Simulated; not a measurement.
# Hybrid functionals on random alloy of the diamond Si-Ge line, x = 0.5 (64 atoms)

Wanted: a ladder of functionals for random alloy of the diamond Si-Ge line, x = 0.5 (64 atoms) at one geometry.

Main program and level: unnamed code; Kohn-Sham DFT, PBE, PAW (set soft_2), plane waves.

This is a report of a sequence of runs, with most program output left out.

### Step 1. The structure

The cell holds 64 atoms: 32 Si and 32 Ge. Cell: a = 11.229 Å, b = 11.229 Å, c = 11.229 Å, α = 90.0°, β = 90.0°, γ = 90.0°. It derives from Si (diamond Si-Ge) and Ge, repeated 2×2×2. Diamond Si-Ge: 64 atoms, 32 of 64 Si sites given to Ge at random, cell and internal coordinates interpolated linearly between the end members (Vegard's rule); not relaxed, displaced by a Gaussian of 0.02 Å. Lattice constants are starting values near those of PBE.

Limits known from the start: The host structure and its lattice constant were typed by rule, without a check against the phase diagram. The Brillouin zone is sampled at Γ only, in a cell whose shortest periodic width is 11 Å.

### Step 2. Plane-wave single point

The first run fixes the reference, at a cutoff of 420 eV.

Contents of input.yaml:

```yaml
crystal:
  lattice:
    - [11.229, 0.0, 0.0]
    - [0.0, 11.229, 0.0]
    - [0.0, 0.0, 11.229]
  atoms:
    - { symbol: Si, position: [0.99926, 0.9999, 0.9962] }
    - { symbol: Si, position: [0.12792, 0.12181, 0.1235] }
    - { symbol: Ge, position: [0.0009, 0.24778, 0.24812] }
    - { symbol: Si, position: [0.12338, 0.37598, 0.37908] }
    - { symbol: Si, position: [0.25007, 0.99801, 0.25096] }
    - { symbol: Ge, position: [0.37394, 0.12497, 0.37709] }
    - { symbol: Si, position: [0.24867, 0.25002, 0.99844] }
    - { symbol: Si, position: [0.37472, 0.37546, 0.12324] }
[... 52 atom lines left out ...]
    - { symbol: Ge, position: [0.75238, 0.50054, 0.74919] }
    - { symbol: Ge, position: [0.87592, 0.62648, 0.87612] }
    - { symbol: Ge, position: [0.74741, 0.7494, 0.50064] }
    - { symbol: Si, position: [0.87611, 0.87671, 0.62635] }
kpoints:
  mp_grid: { grid: [1, 1, 1] }
hamiltonian:
  xc: pbe
scf:
  occupations: { method: fermi_dirac, width: 0.025 }
output:
  forces: true
  stress: true
  populations: true
  dos:
    method: { smearing: { sigma: 0.08 } }
    de: 0.1
    projected: { site_lists: { Ge: [Ge], Si: [Si] } }
  eigenvalues: true
  write_density: true
  write_potential: true
  volumetric_format: npy
```

The run is started by

```bash
$ dft run input.yaml --threads 4 --pin off --max-ram 15872MiB --backend cpu --events-out ev --progress --plain --runs-dir out
```

The job ended after 22 s (4 threads of Arm Neoverse V1, shared host; peak memory 1.7 GiB).

The run gave:

- free energy: -157775.7524 eV
- free energy per atom: -2465.2461 eV/atom
- SCF cycles: 8
- pressure: -0.06772 GPa
- r.m.s. force component: 0.3548 eV/Å
- longest force: 1.061 eV/Å
- Fermi energy: 7.354 eV
- gap (highest filled to lowest empty level): 0.4546 eV
- spilling of the projection: 0.003047

The r.m.s. force component of 0.35 eV/Å and the pressure of -0.068 GPa set the scale for the differences below.

### Step 3. Functional HSE06

HSE06 mixes in a quarter of exact exchange at short range, which counters self-interaction, at a higher cost.

This step: Kohn-Sham DFT, HSE06, PAW (set soft_2), plane waves.

input.yaml, as its differences from that of step 2:

```diff
@@ -10,3 +10,3 @@
 hamiltonian:
-  xc: pbe
+  xc: hse06
 scf:
@@ -22,4 +22 @@
   eigenvalues: true
-  write_density: true
-  write_potential: true
-  volumetric_format: npy
```

Run time: 6.3 min. Hardware: 4 threads; peak memory 4 GiB; 24 min of CPU time.

The program notes that the exchange threshold is loose for the stress and the SCF threshold is loose for the stress.

Forces differ from the reference by 28 meV/Å r.m.s., 7.9 % of their size; the pressure by -2.1 GPa and the gap by +0.69 eV. It took 6.3 min and 23 cycles; the reference's time can't be set against it, since the two runs asked for unlike analyses.

The run gave:

* free energy: -157819.9562 eV
* free energy per atom: -2465.9368 eV/atom
* SCF cycles: 23
* pressure: -2.12 GPa
* r.m.s. force component: 0.3593 eV/Å
* longest force: 1.098 eV/Å
* Fermi energy: 7.332 eV
* gap (highest filled to lowest empty level): 1.142 eV
* spilling of the projection: 0.003238

Length of the force by element:

```csv
element,coordination,atoms,mean length of the force (eV/Å),spread,least,most
Ge,all,32,0.571,0.236,0.163,1.10
Si,all,32,0.588,0.215,0.216,1.09
```

Löwdin charges by element (they lack the spilled electrons, 0.029 e an atom on average):

```csv
element,coordination,atoms,mean charge (e),spread,least,most
Ge,all,32,-0.0099,0.0175,-0.0419,0.0329
Si,all,32,0.0682,0.0172,0.0363,0.0889
```

Charge against the make-up of the first shell:

```csv
Ge neighbours of Ge,atoms,mean charge (e)
0,1,-0.042
1,10,-0.026
2,15,-0.009
3,4,0.015
4,2,0.031
```

States in the cell by windows of 1 eV, zero at the Fermi level; the larger projections on atomic orbitals stand beside the total:

```csv
from (eV),to (eV),total,Si p,Ge p,Si s,Ge s
-18,-15,0.0,0.0,0.0,0.0,0.0
-15,-14,1.9,0.0,0.0,0.7,1.1
-14,-13,5.2,0.6,0.6,0.9,3.0
-13,-12,17.8,2.4,2.4,4.2,8.8
-12,-11,21.1,2.6,2.9,8.9,6.6
-11,-10,0.6,0.1,0.1,0.1,0.3
-10,-9,35.4,6.5,6.6,11.4,10.8
-9,-8,8.0,2.7,2.7,1.5,1.0
-8,-7,14.9,3.9,3.7,3.0,4.2
-7,-6,9.1,2.3,2.5,3.3,0.9
-6,-5,6.8,1.9,1.5,1.4,1.9
-5,-4,53.2,24.3,24.5,2.6,1.4
-4,-3,12.0,6.1,5.8,0.0,0.0
-3,-2,54.7,27.9,26.3,0.0,0.0
-2,-1,9.3,3.6,5.6,0.0,0.0
-1,0,6.0,2.6,3.2,0.0,0.0
0,1,21.7,6.1,4.6,3.7,4.9
1,2,12.4,3.4,3.5,2.8,2.0
2,3,32.6,11.6,10.5,3.4,3.4
3,4,25.3,8.4,7.6,1.5,1.3
```

The curve was stored every 0.10 eV, coarse against its broadening of 0.08 eV, so these counts are rough.

The stored curve holds about 256 of the 576 electrons; the rest, give or take the few that broadening carries across the Fermi level, lie in deeper levels below its range.

The levels nearest the highest filled one (over half full), pooled over k-points and spins:

```csv
level less the highest filled one (eV),occupation
-1.34,2
-1.33,2
-1.29,2
-0.0596,2
-0.0247,2
0,2
1.14,0
1.20,0
1.25,0
1.27,0
1.32,0
1.37,0
```

### Step 4. Functional r2SCAN (500 eV)

The meta-GGA r2SCAN uses the kinetic energy density as well as the density and its gradient. Besides, the cutoff goes from 420 to 500 eV.

This step: Kohn-Sham DFT, r2SCAN, PAW (set soft_2), plane waves.

input.yaml, as its differences from that of step 3:

```diff
@@ -10,3 +10,3 @@
 hamiltonian:
-  xc: hse06
+  xc: r2scan
 scf:
```

Run time: 56 s. Hardware: 4 threads; peak memory 4 GiB.

Forces differ from the reference by 33 meV/Å r.m.s., 9.3 % of their size; the pressure by -2.2 GPa and the gap by +0.25 eV. It took 56 s and 8 cycles; the reference's time can't be set against it, since the two runs asked for unlike analyses.

### Step 5. Functional LDA

LDA has no gradient correction and tends to overbind.

This step: Kohn-Sham DFT, LDA, PAW (set soft_2), plane waves.

input.yaml, as its differences from that of step 4:

```diff
@@ -10,3 +10,3 @@
 hamiltonian:
-  xc: r2scan
+  xc: lda
 scf:
```

Wall time 19 s (4 threads); peak memory 1.5 GiB; 72 s of CPU time.

Forces differ from the reference by 51 meV/Å r.m.s., 14 % of their size; the pressure by -4.1 GPa and the gap by -0.14 eV.

### Step 6. Functional HSE06, support functions

HSE06 mixes in a quarter of exact exchange at short range, which counters self-interaction, at a higher cost. Besides, the basis becomes support functions.

This step: Kohn-Sham DFT, HSE06, PAW (set soft_2), localised support functions (medium).

input.yaml, the sections that differ from step 5:

```yaml
hamiltonian:
  xc: hse06
scf:
  occupations: { method: fermi_dirac, width: 0.025 }
  eigensolver: { kind: { support_functions: { accuracy: medium } } }
  max_iter: 150
output:
  forces: true
  stress: true
  populations: true
  dos:
    method: { smearing: { sigma: 0.08 } }
    de: 0.1
    projected: { site_lists: { Ge: [Ge], Si: [Si] } }
# crystal, kpoints: as in step 5
```

The job ended after 19 min (4 threads; peak memory 11 GiB; 75 min of CPU time).

The program notes that the band table was not solved further than the SCF left it and it switched symmetry off.

Keys that differ from the reference: hamiltonian.xc = "hse06", support_functions.accuracy = "medium" and scf.max_iter = 150.

Forces differ from the reference by 28 meV/Å r.m.s., 7.9 % of their size; the pressure by -2.0 GPa and the gap by +0.69 eV. It took 19 min and 13 cycles; the reference's time can't be set against it, since the two runs asked for unlike analyses. The two runs also began from different starting densities, which bears on cycles and time. Against plane waves with the same functional the forces differ by 0.30 meV/Å r.m.s.

### Step 7. Functional PBE0

PBE0 mixes in a quarter of exact exchange at all ranges.

This step: Kohn-Sham DFT, PBE0, PAW (set soft_2), plane waves.

input.yaml, the sections that differ from step 6:

```yaml
hamiltonian:
  xc: pbe0
scf:
  occupations: { method: fermi_dirac, width: 0.025 }
output:
  forces: true
  stress: true
  populations: true
  dos:
    method: { smearing: { sigma: 0.08 } }
    de: 0.1
    projected: { site_lists: { Ge: [Ge], Si: [Si] } }
  eigenvalues: true
# crystal, kpoints: as in step 6
```

Wall time 6.5 min (4 threads); peak memory 4 GiB.

Forces differ from the reference by 30 meV/Å r.m.s., 8.5 % of their size; the pressure by -2.3 GPa and the gap by +1.4 eV. It took 6.5 min and 25 cycles; the reference's time can't be set against it, since the two runs asked for unlike analyses.

### Step 8. Functional PBEsol

PBEsol restores the gradient expansion of exchange for slowly varying densities and usually gives shorter bonds in solids than PBE.

This step: Kohn-Sham DFT, PBEsol, PAW (set soft_2), plane waves.

input.yaml, as its differences from that of step 7:

```diff
@@ -10,3 +10,3 @@
 hamiltonian:
-  xc: pbe0
+  xc: pbesol
 scf:
```

The job ended after 19 s (4 threads; peak memory 1.7 GiB).

Forces differ from the reference by 32 meV/Å r.m.s., 9.0 % of their size; the pressure by -2.4 GPa and the gap by -0.085 eV.

### Step 9. Functional B3LYP

B3LYP mixes in a fifth of exact exchange at all ranges, with LYP correlation.

This step: Kohn-Sham DFT, B3LYP, PAW (set soft_2), plane waves.

input.yaml, as its differences from that of step 8:

```diff
@@ -10,3 +10,3 @@
 hamiltonian:
-  xc: pbesol
+  xc: b3lyp
 scf:
```

Run time: 5.3 min. Hardware: 4 threads; peak memory 3.9 GiB; 20 min of CPU time.

Forces differ from the reference by 22 meV/Å r.m.s., 6.1 % of their size; the pressure by +0.55 GPa and the gap by +1.1 eV. It took 5.3 min and 23 cycles; the reference's time can't be set against it, since the two runs asked for unlike analyses.

### Step 10. What each setting buys

Each row is set against the plane-wave reference (Kohn-Sham DFT, PBE, PAW (set soft_2), plane waves; r.m.s. force component 0.355 eV/Å). Times are for 4 threads of Arm Neoverse V1, shared host. The reference's time includes grids, which some other runs skip.

```csv
run,"Δ force, r.m.s. (meV/Å)",share of r.m.s. force (%),Δ pressure (GPa),Δ gap (eV),cycles,time,host memory (GiB)
reference,-,-,-,-,8,22 s,1.7
functional HSE06,28.1,7.93,-2.05,0.687,23,6.3 min,4.0
functional r2SCAN (500 eV),32.9,9.27,-2.24,0.255,8,56 s,4.0
functional LDA,50.6,14.2,-4.12,-0.141,8,19 s,1.5
"functional HSE06, support functions",27.9,7.88,-2.05,0.687,13,19 min,11
functional PBE0,30.3,8.55,-2.27,1.36,25,6.5 min,4.0
functional PBEsol,31.8,8.97,-2.37,-0.0845,8,19 s,1.7
functional B3LYP,21.7,6.12,0.553,1.14,23,5.3 min,3.9
```

### Step 11. The reference in detail

The comparisons rest on this run, so its electronic structure is set out here.

Length of the force by element:

```csv
element,coordination,atoms,mean length of the force (eV/Å),spread,least,most
Ge,all,32,0.571,0.230,0.194,1.06
Si,all,32,0.579,0.203,0.222,1.05
```

Löwdin charges by element (they lack the spilled electrons, 0.027 e an atom on average):

```csv
element,coordination,atoms,mean charge (e),spread,least,most
Ge,all,32,-0.0139,0.0195,-0.0479,0.0332
Si,all,32,0.0688,0.0193,0.0331,0.0928
```

Charge against the make-up of the first shell:

```csv
Ge neighbours of Ge,atoms,mean charge (e)
0,1,-0.048
1,10,-0.032
2,15,-0.013
3,4,0.014
4,2,0.031
```

States in the cell by windows of 1 eV, zero at the Fermi level; the larger projections on atomic orbitals stand beside the total:

```csv
from (eV),to (eV),total,Si p,Ge p,Si s,Ge s
-10,-9,1.5,0.2,0.2,0.9,0.2
-9,-8,34.6,6.1,6.3,10.9,11.2
-8,-7,9.4,2.9,2.9,2.4,1.1
-7,-6,17.4,4.3,4.2,4.0,4.7
-6,-5,6.6,1.6,1.8,2.6,0.5
-5,-4,22.1,7.8,7.9,3.3,2.8
-4,-3,49.5,24.2,23.4,0.9,0.6
-3,-2,23.9,12.3,11.4,0.0,0.0
-2,-1,40.6,19.6,20.6,0.0,0.0
-1,0,6.0,2.6,3.2,0.0,0.0
0,1,31.8,9.5,7.8,5.6,6.2
1,2,17.1,6.1,4.1,2.6,2.8
2,3,27.2,7.9,8.6,3.3,2.5
3,4,17.7,7.4,6.3,0.1,0.1
```

The curve was stored every 0.100 eV, coarse against its broadening of 0.08 eV, so these counts are rough.

Between -25 and -10 eV lie 365 more states.

The levels nearest the highest filled one (over half full), pooled over k-points and spins:

```csv
level less the highest filled one (eV),occupation
-1.25,2
-1.24,2
-1.19,2
-0.0543,2
-0.0223,2
0,2
0.455,0
0.568,0
0.610,0
0.645,0
0.702,0
0.734,0
```

Valence density in the ac plane at fractional y = 0.001, with atoms of Si and Ge within 0.2 Å of it. It is the smooth field of the valence electrons, not physical close to the nuclei.

Ten steps, logarithmic in the rise over the least value, from '0' (0 e/Å³) to '9' (34 e/Å³), each cell a mean:
```
01110000000001110111000000000111
11100000000001111110000000000111
00000000000000000000000000000000
00000011111000000000001111100000
00000124431100000000011111110000
00000148962100000000011001110000
00000137852100000000011101110000
00000112321000000000011111100000
00000000000000000000000000000000
11100000000000111110000000000011
11110000000001111110000000000111
01110000000001100111000000000110
01110000000001110111000000000111
11100000000001111110000000000111
00000000000000000000000000000000
00000011111000000000001111100000
00000111111100000000011111110000
00000110011100000000011001110000
00000111011100000000011101110000
00000111111000000000011111100000
00000000000000000000000000000000
11100000000000111110000000000011
11110000000001111111000000000111
01110000000001100111000000000110
```
Columns run along a (11.2 Å), rows up along c (11.2 Å). Atoms in or near the plane, at fractional coordinates: Si at (0.00, 0.00), Si at (0.25, 0.25), Si at (0.00, 0.50), Ge at (0.25, 0.75), Si at (0.50, 0.00), Si at (0.75, 0.25), Si at (0.50, 0.50), Si at (0.75, 0.75).

Electrostatic potential energy in the ac plane at fractional y = 0.001, with atoms of Si and Ge within 0.2 Å of it. With pseudopotentials it is smooth inside the atoms' cores, unlike the true potential.

Values in eV, 13 rows by 16 columns, each cell a mean:
```
-30   0   9  10  10   9   6 -19 -27   1   9  10  10   9   5 -23
  7   8   8   8   7   8   8   8   7   8   8   8   7   8   8   7
 10   9   5 -16 -21   0   9  10  10  10   5 -20 -26   2   9  10
 10  10   4 -22 -28  -3   9  10  10  10   4 -31 -37  -1   9  10
  9   8   7   4   3   7   9   9   9   9   8   4   3   7   8   9
-14   4   9  10  10   9   6 -10 -14   5   9  10  10   9   6  -9
-44  -4   9  10  10  10   3 -37 -44  -3   9  10  10  10   3 -36
 -5   6   9   9  10   9   7  -2  -4   6   9  10  10   9   7  -2
 10   9   7  -1  -4   6   9   9   9   9   7  -1  -3   6   8   9
 10  10   3 -35 -44  -4   9  10  10  10   3 -36 -43  -3   9  10
 10   9   6  -9 -15   4   9  10  10   9   6 -11 -15   4   9  10
  5   7   8   9   9   9   8   4   3   7   9   9   9   9   8   6
-35  -1   9  10  10  10   4 -30 -39  -2   9  10  10  10   4 -28
```
Columns run along a (11.2 Å; values clipped at the 3rd and 97th percentile), rows up along c (11.2 Å). Atoms in or near the plane, at fractional coordinates: Si at (0.00, 0.00), Si at (0.25, 0.25), Si at (0.00, 0.50), Ge at (0.25, 0.75), Si at (0.50, 0.00), Si at (0.75, 0.25), Si at (0.50, 0.50), Si at (0.75, 0.75).

Mean Löwdin charges: Ge -0.01, Si +0.07 e (they miss 0.30 % of the electrons, so they add up to more than the cell's charge). Charges this small depend on the projection, at times even in sign. The charge on Ge changes by +0.021 e for each Ge neighbour that takes the place of another kind, on average.

### Step 12. Structure statistics

These statistics describe the geometry on which the runs were made.

Density 3.78 g/cm³, 22.12 Å³ an atom.

Pair distribution functions g(r), in bins of 0.2 Å:

```csv
r (Å),total,Ge-Ge,Ge-Si,Si-Si
2.30,0.88,0.39,0.88,1.38
2.50,5.10,5.20,5.45,4.26
2.70,0.00,0.00,0.00,0.00
2.90,0.00,0.00,0.00,0.00
3.10,0.00,0.00,0.00,0.00
3.30,0.00,0.00,0.00,0.00
3.50,0.00,0.00,0.00,0.00
3.70,0.00,0.00,0.00,0.00
3.90,5.67,5.47,6.02,5.06
4.10,1.05,0.81,1.08,1.22
4.30,0.00,0.00,0.00,0.00
4.50,0.18,0.21,0.16,0.21
4.70,4.69,4.67,4.71,4.66
4.90,0.00,0.00,0.00,0.00
5.10,0.00,0.00,0.00,0.00
5.30,0.00,0.00,0.00,0.00
5.50,0.45,0.46,0.44,0.46
5.70,1.22,1.22,1.23,1.22
5.90,0.00,0.00,0.00,0.00
6.10,2.81,2.77,2.86,2.76
6.30,0.01,0.00,0.01,0.00
6.50,0.00,0.00,0.00,0.00
6.70,0.05,0.07,0.07,0.00
6.90,4.42,4.12,4.67,4.19
7.10,0.01,0.00,0.00,0.02
7.30,2.64,2.71,2.58,2.69
7.50,0.00,0.00,0.00,0.00
7.70,0.00,0.00,0.00,0.00
```

Bonds by pair of elements; cutoffs follow the first minimum of g(r), held within bounds set by covalent radii, and pairs that aren't listed don't count as bonded:

```csv
pair A-B,cutoff (Å),bonds,mean length (Å),spread (Å),shortest (Å),B about A,A about B
Ge-Ge,2.88,30,2.44,0.029,2.38,1.88,1.88
Ge-Si,2.88,68,2.43,0.028,2.37,2.12,2.12
Si-Si,2.88,30,2.43,0.029,2.35,1.88,1.88
```

How many atoms have how many bonded neighbours:

```csv
element,mean,4
Ge,4,32
Si,4,32
```

Rings of the network by King's shortest-path rule, up to 12 atoms, one path for each pair of neighbours; H, halogens, alkali and alkaline-earth atoms are left out, and the last column divides by all other atoms, bonded or not:

```csv
ring size (atoms),rings,per network atom
6,128,2
```

First main peaks of g(r), for some of the pairs, lie near 2.43 Å (Ge-Ge), 2.43 Å (Ge-Si) and 2.42 Å (Si-Si). By these cutoffs all Ge atoms have 4 and all Si atoms have 4 bonded neighbours. All rings counted have 6 atoms.

The surroundings of Ge40, which bears the longest force, nearest first, numbered as they follow in the input and with coordinates relative to it.

```csv
atom,x,y,z,distance (Å),bonds,Löwdin charge (e),Fx,Fy,Fz (eV/Å)
Ge40,0.00,0.00,0.00,0.00,4,-0.01,-0.48,-0.83,0.46
Ge17,1.41,1.35,-1.35,2.38,4,0.02,0.52,0.51,-0.03
Si53,-1.36,1.35,1.47,2.41,4,0.09,0.13,0.58,-0.27
Si39,-1.39,-1.46,-1.39,2.45,4,0.06,-0.12,-0.35,0.11
Ge3,1.43,-1.48,1.41,2.50,4,-0.02,0.42,0.33,-0.02
Ge62,0.03,2.77,-2.77,3.92,4,0.03,-0.04,-0.26,-0.12
Si18,2.82,2.75,0.03,3.94,4,0.09,0.20,-0.22,0.39
Ge50,-2.80,2.77,0.04,3.94,4,-0.01,0.54,-0.66,0.35
```

The column of bonds counts only the pairs Ge-Ge within 2.88 Å, Ge-Si within 2.88 Å, Si-Si within 2.88 Å; other neighbours, such as metal atoms beside each other in a compound, aren't counted, and periodic images can show an atom twice.

### Step 13. Summary of results

```yaml
free_energy_per_atom: -2465.2461 eV/atom
density: 3.78 g/cm³
pressure: -0.06772 GPa
r_m_s_force_component: 0.3548 eV/Å
spacing_of_highest_filled_and_lowest_empty_level: 0.4546 eV
wall_time_of_the_8_dft_runs: 39 min
```

In words: In order of size, the gap is 0.313 eV (LDA), 0.370 eV (PBEsol), 0.455 eV (PBE), 0.709 eV (r2SCAN), 1.14 eV (HSE06), 1.60 eV (B3LYP) and 1.81 eV (PBE0). Among the changes of functional, dispersion, potentials or spin set against this reference that can be judged, functional LDA moves the forces most, by 51 meV/Å r.m.s. (14 %). Left aside here: functional HSE06, support functions (28 meV/Å). The gap changes by +0.69 eV with HSE06.

Between filled and empty levels lie 0.455 eV at Γ alone; the mesh holds the band edges only if they fold onto it, so the gap at this level can be narrower or closed, while semilocal functionals tend to narrow gaps against experiment. By these cutoffs all Ge atoms have 4 and all Si atoms have 4 bonded neighbours.

**Limits.** The geometry was built by rule, was displaced at random and isn't relaxed at this level: its force components are 0.35 eV/Å r.m.s.

[Logs are printed without paths, hosts, clocks, repeated set-up lines and the standing remarks that a program may print on its own settings, such as how far it seeks lower states.]

[Hosts, paths, dates, database ids (printed as entryN), source tags and the programs' standing remarks are cut or masked in the printed files.]
